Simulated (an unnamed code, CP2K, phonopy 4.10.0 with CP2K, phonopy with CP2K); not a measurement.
## KBaH3 (Pm-3m): zone-centre modes from displaced atoms

Wanted: relaxed cell and Γ modes of KBaH3 (Pm-3m), from more than one program.

Program: the unnamed code. Level of theory: DFT LDA, scalar-relativistic, plane waves, PAW (first level). Results are calculated unless marked as measured.

This is a report of a sequence of runs, with most program output left out.

The structure was built from a prototype and need not be the compound's stable phase.

### 1. The structure

The structure is cubic, space group Pm-3m (No. 221). The conventional cell has a = 5.292 Å, b = 5.292 Å, c = 5.292 Å, α = 90.00°, β = 90.00°, γ = 90.00°. K has 12 H at 3.74 Å nearest. Ba has 6 H at 2.65 Å nearest. Nearest to H lie 2 Ba at 2.65 Å. Farther neighbours are not listed.

### 2. A probe with smearing

A cheap run with smearing and empty bands tells whether the crystal has a gap, which sets the smearing width and the k meshes later on.

The input, input.yaml:

```yaml
crystal:
  lattice:
    - [5.292, 0.0, 0.0]
    - [0.0, 5.292, 0.0]
    - [0.0, 0.0, 5.292]
  atoms:
    - { symbol: K, position: [0.0, 0.0, 0.0] }
    - { symbol: Ba, position: [0.5, 0.5, 0.5] }
    - { symbol: H, position: [0.5, 0.5, 0.0] }
    - { symbol: H, position: [0.5, 0.0, 0.5] }
    - { symbol: H, position: [0.0, 0.5, 0.5] }
kpoints:
  mp_grid: { grid: [4, 4, 4] }
hamiltonian:
  xc: lda
scf:
  occupations: { method: gaussian, width: 0.1 }
output:
  forces: true
  stress: true
  eigenvalues: true
```

Started as:

```
$ dft run input.yaml --threads 2 --pin off --max-ram 5120MiB --backend cpu --events-out ev --progress --plain --runs-dir out
```

Elapsed: 0.83 s, on 2 threads of Arm Neoverse V2, shared host; peak memory 0.33 GiB; 1.5 s of CPU time.

Worked out from the results:

- pressure: -2.296 GPa
- gap on the k-mesh: 1.793 eV
- volume per atom: 29.64 Å³

A gap of 1.8 eV opens on this mesh, so the crystal is taken as an insulator; the start stands at -2.3 GPa.

### 3. Relaxing the cell and atoms

Harmonic phonons need atoms free of forces, and the cell at zero pressure is wanted, so the reference level first brings cell and atoms to rest.

Changes to input.yaml since step 2:

```diff
@@ -16,3 +16,3 @@
 scf:
-  occupations: { method: gaussian, width: 0.1 }
+  occupations: { method: gaussian, width: 0.02 }
 output:
@@ -21 +21,6 @@
   eigenvalues: true
+relax:
+  adjacent_minimum: "off"
+  f_tol: 0.005
+  max_steps: 80
+  cell: { stress_tol: 0.05 }
```

The job ended after 4.1 s (2 threads; peak memory 0.35 GiB).

Relaxation path:

| step | energy less that of the first step (eV) | largest force component (eV/Å) | pressure (GPa) | volume (Å³) |
| --- | --- | --- | --- | --- |
| 1 | 0.0000 | 0.0000 | -2.30 | 148.20 |
| 2 | -0.1586 | 0.0000 | -1.03 | 133.72 |
| 3 | -0.1854 | 0.0000 | 0.32 | 123.82 |
| 4 | -0.1869 | 0.0000 | -0.03 | 126.04 |
| 5* | -0.1839 | 0.0000 | -0.05 | 126.04 |

Relaxation steps marked * repeat the geometry before them on a plane-wave basis chosen anew for their cell, so energy and pressure can jump there.

The run keeps the 48 symmetry operations that it works with, so distortions that break them were not tested.

| conventional cell, symmetrised | before | after | change |
| --- | --- | --- | --- |
| a (Å) | 5.292 | 5.014 | -5.3 % |
| b (Å) | 5.292 | 5.014 | -5.3 % |
| c (Å) | 5.292 | 5.014 | -5.3 % |
| volume (Å³/atom) | 29.64 | 25.21 | -15.0 % |

Final coordinates:

```xyz
5
Lattice="5.0138 0.0000 0.0000 0.0000 5.0138 0.0000 0.0000 0.0000 5.0138" Properties=species:S:1:pos:R:3 pbc="T T T"
K     0.0000    0.0000    0.0000
Ba    2.5069    2.5069    2.5069
H     2.5069    2.5069    0.0000
H     2.5069    0.0000    2.5069
H     0.0000    2.5069    2.5069
```

Worked out from the results:

```yaml
pressure: -0.04894 GPa
gap_on_the_k_mesh: 1.532 eV
volume_per_atom: 25.21 Å³
```

### 4. Relaxing the cell and atoms

The search is taken up again on a mesh that suits the gap found.

input.yaml, the sections that differ from step 3:

```yaml
crystal:
  lattice:
    - [5.0138140082, 0.0, 0.0]
    - [0.0, 5.0138140082, 0.0]
    - [0.0, 0.0, 5.0138140082]
  atoms:
    - { symbol: K, position: [0.0, 0.0, 0.0] }
    - { symbol: Ba, position: [0.5, 0.5, 0.5] }
    - { symbol: H, position: [0.5, 0.5, 0.0] }
    - { symbol: H, position: [0.5, 0.0, 0.5] }
    - { symbol: H, position: [0.0, 0.5, 0.5] }
kpoints:
  mp_grid: { grid: [6, 6, 6] }
output:
  forces: true
  stress: true
  eigenvalues: true
  write_density: true
  write_potential: true
  elf: true
  volumetric_format: npy
# hamiltonian, scf, relax: as in step 3
```

It took 4.1 s on 2 threads; peak memory 0.38 GiB; 7.8 s of CPU time.

Little changed from the start: no atom moved by 0.005 Å and no cell edge by 0.1 %.

Numbers from this step:

```yaml
pressure: -0.01333 GPa
gap_on_the_k_mesh: 1.526 eV
volume_per_atom: 25.14 Å³
```

### 5. Tight relaxation

Linear response wants forces and stress near zero, so the relaxation is tightened. Mesh or smearing change with it, which can move the cell a little.

The input, input.yaml:

```yaml
crystal:
  lattice:
    - [5.0093507335, 0.0, 0.0]
    - [0.0, 5.0093507335, 0.0]
    - [0.0, 0.0, 5.0093507335]
  atoms:
    - { symbol: K, position: [0.0, 0.0, 0.0] }
    - { symbol: Ba, position: [0.5, 0.5, 0.5] }
    - { symbol: H, position: [0.5, 0.5, 0.0] }
    - { symbol: H, position: [0.5, 0.0, 0.5] }
    - { symbol: H, position: [0.0, 0.5, 0.5] }
kpoints:
  mp_grid: { grid: [6, 6, 6] }
hamiltonian:
  xc: lda
scf:
  occupations: { method: fixed }
output:
  forces: true
  stress: true
  eigenvalues: true
relax:
  adjacent_minimum: "off"
  f_tol: 0.001
  max_steps: 60
  cell: { stress_tol: 0.01 }
```

Wall time 3.8 s (2 threads); peak memory 0.37 GiB; 7.3 s of CPU time.

Little changed from the start: no atom moved by 0.005 Å and no cell edge by 0.1 %.

Worked out from the results:

```yaml
pressure: -0.002705 GPa
gap_on_the_k_mesh: 1.524 eV
volume_per_atom: 25.13 Å³
```

The pressure is down to 0.003 GPa, small enough for phonons.

### 6. Linear response in the unnamed code

Linear response needs no supercell and no finite shift, so it serves as the reference. The response to a field is asked too, for the Born charges and infrared strengths.

The input, input.yaml:

```yaml
crystal:
  lattice:
    - [5.0084230309, 0.0, 0.0]
    - [0.0, 5.0084230309, 0.0]
    - [0.0, 0.0, 5.0084230309]
  atoms:
    - { symbol: K, position: [0.0, 0.0, 0.0] }
    - { symbol: Ba, position: [0.5, 0.5, 0.5] }
    - { symbol: H, position: [0.5, 0.5, 0.0] }
    - { symbol: H, position: [0.5, 0.0, 0.5] }
    - { symbol: H, position: [0.0, 0.5, 0.5] }
kpoints:
  mp_grid: { grid: [6, 6, 6] }
hamiltonian:
  xc: lda
scf:
  occupations: { method: fixed }
output:
  eigenvalues: true
phonons:
  method: dfpt
  dielectric: true
  rigid_motions: translations
```

Wall time 48 s (2 threads); peak memory 0.97 GiB; 94 s of CPU time.

Worked out from the results:

```
sum-rule residual before enforcement             : 7.31e-5 eV/Å²
miss of the charge sum rule                      : 5.59e-4 e
estimated error of the dielectric tensor         : 0.008637
estimated error of the Born charges              : 0.01122 e
highest optical zone-centre mode (no LO-TO term) : 1082 cm⁻¹
lowest optical zone-centre mode                  : -420.2 cm⁻¹
mean high-frequency dielectric constant          : 3.479
largest Born charge in size (third of the trace) : 1.942 e
highest mode moved by the LO-TO term             : 1163 cm⁻¹
```

No LO-TO term; unit eigenvectors of the mass-weighted matrix. The modes at Γ (shares of kinetic energy by element, %) (negative means imaginary):

| mode | frequency (cm⁻¹) | symmetry | K % | Ba % | H % |
| --- | --- | --- | --- | --- | --- |
| 1 | -420.2 | T2u | 0 | 0 | 100 |
| 2 | -420.2 | T2u | 0 | 0 | 100 |
| 3 | -420.2 | T2u | 0 | 0 | 100 |
| 4 | -337.2 | T1u | 6 | 0 | 94 |
| 5 | -337.2 | T1u | 6 | 0 | 94 |
| 6 | -337.2 | T1u | 6 | 0 | 94 |
| 7 | 0.0 | T1u | 22 | 77 | 2 |
| 8 | 0.0 | T1u | 22 | 77 | 2 |
| 9 | 0.0 | T1u | 22 | 77 | 2 |
| 10 | 91.8 | T1u | 72 | 23 | 5 |
| 11 | 91.8 | T1u | 72 | 23 | 5 |
| 12 | 91.8 | T1u | 72 | 23 | 5 |
| 13 | 1082.3 | T1u | 0 | 1 | 99 |
| 14 | 1082.3 | T1u | 0 | 1 | 99 |
| 15 | 1082.3 | T1u | 0 | 1 | 99 |

Displacements in mode 2 (-420.2 cm⁻¹), the largest set to 1:
```
K1   0.00  0.00  0.00
Ba2  0.00  0.00  0.00
H3   0.00  0.82  0.00
H4   0.00  0.00  1.00
H5   0.00 -0.82 -1.00
```

Displacements in mode 15 (1082.3 cm⁻¹), the largest set to 1:
```
K1   0.00  0.00  0.00
Ba2  0.00 -0.01  0.00
H3   0.00 -0.01  0.00
H4   0.00  1.00  0.00
H5   0.00 -0.01  0.00
```

Transverse modes; imaginary modes left out. Infrared lines, with heights relative to the strongest:

| position (cm⁻¹) | label | IR intensity ((D/Å)²/amu), degenerate modes summed, relative |
| --- | --- | --- |
| 92 | T1u | 2.7 |
| 1082 | T1u | 100 |

The lowest optical mode at Γ is imaginary, 420i cm⁻¹.

### 7. Forces on displaced atoms, CP2K GFN1-xTB

At the zone centre all cells move alike, so single atoms of the unit cell are moved, by 0.03 Å along the few directions that symmetry leaves unlike. Extended tight binding keeps a minimal basis and fitted matrix elements, to save cost against DFT; its parameters were fitted to molecules.

This step: GFN1-xTB tight binding, periodic (CP2K 2026.2).

The input, forces.py:

```python
import os
import numpy as np
from ase.io import read, write
from ase.calculators.cp2k import CP2K
from glob import glob

INP = '''&FORCE_EVAL
 &DFT
  &QS
   METHOD xTB
   EPS_DEFAULT 1E-12
   &XTB
    GFN_TYPE 1
    DO_EWALD T
    CHECK_ATOMIC_CHARGES F
   &END
  &END
  &POISSON
   &EWALD
    EWALD_TYPE SPME
    ALPHA 1.0
    GMAX 75
   &END
  &END
  &KPOINTS
   SCHEME MONKHORST-PACK 6 6 6
   GAMMA_CENTERED T
  &END
  &SCF
   EPS_SCF 1E-6
   SCF_GUESS ATOMIC
   ADDED_MOS 10
   &DIAGONALIZATION
   &END
   &MIXING
    METHOD BROYDEN_MIXING
    ALPHA 0.2
    NBUFFER 10
   &END
   &SMEAR
    METHOD FERMI_DIRAC
    ELECTRONIC_TEMPERATURE 300
   &END
  &END
 &END
&END'''

def calculator(label):
    return CP2K(command='mpirun -n 2 cp2k.psmp -s', label=label, xc=None, basis_set=None, basis_set_file=None, potential_file=None,
                pseudo_potential=None, cutoff=None, max_scf=200, poisson_solver=None, stress_tensor=False, print_level='MEDIUM', inp=INP)

forces = []
for name in sorted(glob('POSCAR-*')):
    atoms = read(name, format='vasp')
    atoms.calc = calculator(name.replace('POSCAR', 'disp'))
    forces.append(atoms.get_forces())
    print(name, 'energy', round(atoms.get_potential_energy(), 6), 'eV  largest force', round(float(abs(forces[-1]).max()), 5), 'eV/A', flush=True)
    atoms.calc.close()
np.save('forces.npy', np.array(forces))
```

The input, POSCAR:

```
K  Ba H 
 1.0000000000000000
     5.0084230309479230    0.0000000000000000   -0.0000000000000000
     0.0000000000000000    5.0084230309479230    0.0000000000000000
    -0.0000000000000000    0.0000000000000000    5.0084230309479230
 K   Ba  H  
   1   1   3
Direct
 -0.0000000000000000 -0.0000000000000000 -0.0000000000000000
  0.5000000000000000  0.5000000000000000  0.5000000000000000
  0.5000000000000000  0.5000000000000000  0.0000000000000000
  0.5000000000000000  0.0000000000000000  0.5000000000000000
  0.0000000000000000  0.5000000000000000  0.5000000000000000
```

The input, displace.py:

```python
import phonopy
from phonopy.interface.calculator import read_crystal_structure, write_supercells_with_displacements

cell, info = read_crystal_structure('POSCAR', interface_mode='vasp')
ph = phonopy.Phonopy(cell, supercell_matrix=[1, 1, 1], primitive_matrix='P')
ph.generate_displacements(distance=0.03)
write_supercells_with_displacements('vasp', ph.supercell, ph.supercells_with_displacements)
ph.save('phonopy_disp.yaml')
print(len(ph.supercells_with_displacements), 'displaced supercells of', len(ph.supercell), 'atoms')
```

Started as:

```
$ python displace.py
$ python forces.py
```

Hardware: 2 MPI ranks.

The largest force components lie between 0.0059 and 0.073 eV/Å.

### 8. Force constants by phonopy, CP2K GFN1-xTB

Forces over shifts give the constants, symmetry fills in the rest, and the drift of the forces is removed so that the acoustic modes vanish at Γ.

The input, phonons.py:

```python
import numpy as np
import phonopy

ph = phonopy.load('phonopy_disp.yaml', produce_fc=False, is_nac=False)
f = np.load('forces.npy')
ph.forces = f - f.mean(axis=1, keepdims=True)
ph.produce_force_constants()
ph.symmetrize_force_constants()
ph.run_qpoints([[0, 0, 0]])
print('THz', np.round(ph.qpoints.frequencies[0], 3))
ph.set_irreps([0, 0, 0], degeneracy_tolerance=0.05)
ph.show_irreps()
```

Started as:

```
$ python phonons.py
```

Numbers from this step:

```
highest optical zone-centre mode (no LO-TO term) : 834.5 cm⁻¹
lowest optical zone-centre mode                  : -47.92 cm⁻¹
```

No LO-TO term; unit eigenvectors of the mass-weighted matrix. Modes at Γ, with each element's share of the kinetic energy (negative means imaginary):

| mode | frequency (cm⁻¹) | symmetry | K % | Ba % | H % |
| --- | --- | --- | --- | --- | --- |
| 1 | -47.9 | T1u | 77 | 20 | 3 |
| 2 | -47.9 | T1u | 77 | 20 | 3 |
| 3 | -47.9 | T1u | 77 | 20 | 3 |
| 4 | 0.0 | T1u | 22 | 77 | 2 |
| 5 | 0.0 | T1u | 22 | 77 | 2 |
| 6 | 0.0 | T1u | 22 | 77 | 2 |
| 7 | 321.0 | T1u | 1 | 3 | 96 |
| 8 | 321.0 | T1u | 1 | 3 | 96 |
| 9 | 321.0 | T1u | 1 | 3 | 96 |
| 10 | 404.5 | T2u | 0 | 0 | 100 |
| 11 | 404.5 | T2u | 0 | 0 | 100 |
| 12 | 404.5 | T2u | 0 | 0 | 100 |
| 13 | 834.5 | T1u | 0 | 0 | 100 |
| 14 | 834.5 | T1u | 0 | 0 | 100 |
| 15 | 834.5 | T1u | 0 | 0 | 100 |

Displacements in mode 3 (-47.9 cm⁻¹), the largest set to 1:
```
K1   0.00  1.00  0.39
Ba2  0.00 -0.27 -0.11
H3   0.00 -0.84 -0.14
H4   0.00 -0.35 -0.33
H5   0.00 -0.84 -0.33
```

Displacements in mode 9 (321.0 cm⁻¹), the largest set to 1:
```
K1   0.00  0.02  0.01
Ba2  0.00 -0.02 -0.01
H3   0.00  1.00  0.17
H4   0.00  0.32  0.54
H5   0.00  1.00  0.54
```

The highest optical mode goes from 1082 cm⁻¹ in the first level to 834 cm⁻¹ in the same cell, which was relaxed with LDA and not with GFN1-xTB.

### 9. Side by side: unnamed-code LDA and CP2K GFN1-xTB

Both runs label their modes, so like is set beside like.

Numbers from this step:

```yaml
root_mean_square_difference: 468.4 cm⁻¹
largest_difference: 824.7 cm⁻¹
```

Optical modes, paired by symmetry label. Frequencies side by side, by row:

| q (reciprocal lattice) | mode | unnamed-code LDA (cm⁻¹) | CP2K GFN1-xTB (cm⁻¹) |
| --- | --- | --- | --- |
| 0 0 0 | 1 | -420.2 | 404.5 |
| 0 0 0 | 2 | -420.2 | 404.5 |
| 0 0 0 | 3 | -420.2 | 404.5 |
| 0 0 0 | 4 | -337.2 | -47.9 |
| 0 0 0 | 5 | -337.2 | -47.9 |
| 0 0 0 | 6 | -337.2 | -47.9 |
| 0 0 0 | 10 | 91.8 | 321 |
| 0 0 0 | 11 | 91.8 | 321 |
| 0 0 0 | 12 | 91.8 | 321 |
| 0 0 0 | 13 | 1082 | 834.5 |
| 0 0 0 | 14 | 1082 | 834.5 |
| 0 0 0 | 15 | 1082 | 834.5 |

The largest difference on the solved modes is 824.7 cm⁻¹, 76 % of the first level's highest frequency, on a mode that goes from 420i to 404 cm⁻¹.

### 10. All levels side by side

Results are set side by side.

Optical modes at the zone centre, no LO-TO term. Levels:

| level | volume (Å³/atom) | highest (cm⁻¹) | median (cm⁻¹) | lowest optical (cm⁻¹) | imaginary modes | CPU time (s) |
| --- | --- | --- | --- | --- | --- | --- |
| unnamed-code LDA | 25.13 | 1082 | -122.7 | -420.2 | 6 | 94.5 |
| CP2K GFN1-xTB | 25.13 | 834.5 | 362.7 | -47.9 | 3 | – |

The highest mode spans 834.5 to 1082.3 cm⁻¹ over the rows.

### 11. What came out

```
space group after relaxation                                   : Pm-3m
volume per atom                                                : 25.1 Å³
gap on the k-mesh                                              : 1.52 eV
highest and lowest optical mode, unnamed-code LDA                    : 1082 and -420 cm⁻¹
highest and lowest optical mode, CP2K GFN1-xTB                 : 834 and -48 cm⁻¹
highest optical zone-centre mode (no LO-TO term) (first level) : 1082 cm⁻¹
```

**Reading.** With unnamed-code LDA the optical modes of KBaH3 at the zone centre run from 420i to 1082 cm⁻¹, so the structure is a saddle point at this level. Without the LO-TO term the highest polar mode is the transverse one. In the first level's cell, CP2K GFN1-xTB misses unnamed-code LDA by 43 % of its highest frequency (root mean square). Imaginary modes count as negative numbers here; near zero a small change of the force constants moves a frequency far, so these shares overstate differences in soft modes and another measure could rank the levels otherwise. Run on this crystal but set aside and not shown: SIESTA LDA SZP (a grid too coarse for forces; it missed the first level by 16 % in the root mean square); CP2K LDA DZVP-MOLOPT-SR-GTH (Gaussian sets with semicore s-block shells gave wrong forces in tests; it missed the first level by 2.3 % in the root mean square). Every level has imaginary modes at the zone centre, so this structure is a saddle point. No LO-TO term was added to the displaced-cell results, so polar modes near Γ lack their splitting. Fitted and semiempirical models are trusted only near the systems that they were fitted to. These are harmonic frequencies at zero temperature: anharmonic shifts and linewidths and thermal expansion are left out. Spin-orbit coupling is left out, which can matter for the heavy elements here. The structure is a hypothetical one, built on a prototype.

[Host names and launcher messages were left out of these logs when they were recorded.]

[Logs are printed without paths, hosts, clocks, repeated set-up lines and the standing remarks that a program may print on its own settings, such as how far it seeks lower states.]

[Hosts, paths, dates, database ids (printed as entryN), source tags and the programs' standing remarks are cut or masked in the printed files.]
